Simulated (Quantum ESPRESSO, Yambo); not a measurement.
An input for Quantum ESPRESSO 7.5 (CdBr2 (1T monolayer)):

```
&control
  calculation = 'nscf'
  prefix = 'x'
  outdir = 'o'
  pseudo_dir = 'pseudo'
/
&system
  ibrav = 0
  nat = 3
  ntyp = 2
  ecutwfc = 94.0
  nbnd = 143
  force_symmorphic = .true.
/
&electrons
  conv_thr = 1e-9
  electron_maxstep = 80
  diago_full_acc = .true.
  diago_thr_init = 5e-6
/
ATOMIC_SPECIES
  Cd 112.41 Cd.upf
  Br 79.904 Br.upf
CELL_PARAMETERS angstrom
  4.0655817276 0.0000000001 0.0000000000
  -2.0327908639 3.5208970573 0.0000000000
  0.0000000000 0.0000000000 15.0000000000
ATOMIC_POSITIONS crystal
  Cd 0.0000000000 0.0000000000 0.5000000000
  Br 0.3333333333 0.6666666667 0.6043317841
  Br 0.6666666667 0.3333333333 0.3956682159
K_POINTS automatic
  6 6 1 0 0 0
```

```sh
OMP_NUM_THREADS=1 mpirun -n 8 pw.x -nk 4 -in pw.in > pw.out
```

**Question.** Estimate wall time and host memory on 8 MPI ranks of Arm Neoverse V2, shared host.

It took 36 s; on shared hardware allow 18 s to 71 s. Peak host memory was 1.6 GiB.

[Paths, hosts, dates, memory and timing lines, banners, echoed tables and standing remarks are left out of the program output.]

[Logs are printed without paths, hosts, clocks, repeated set-up lines and the standing remarks that a program may print on its own settings, such as how far it seeks lower states.]

[Runs of the session that timed out or met a known fault of the program may be left out.]

[Hosts, paths, dates, database ids (printed as entryN), source tags and the programs' standing remarks are cut or masked in the printed files.]
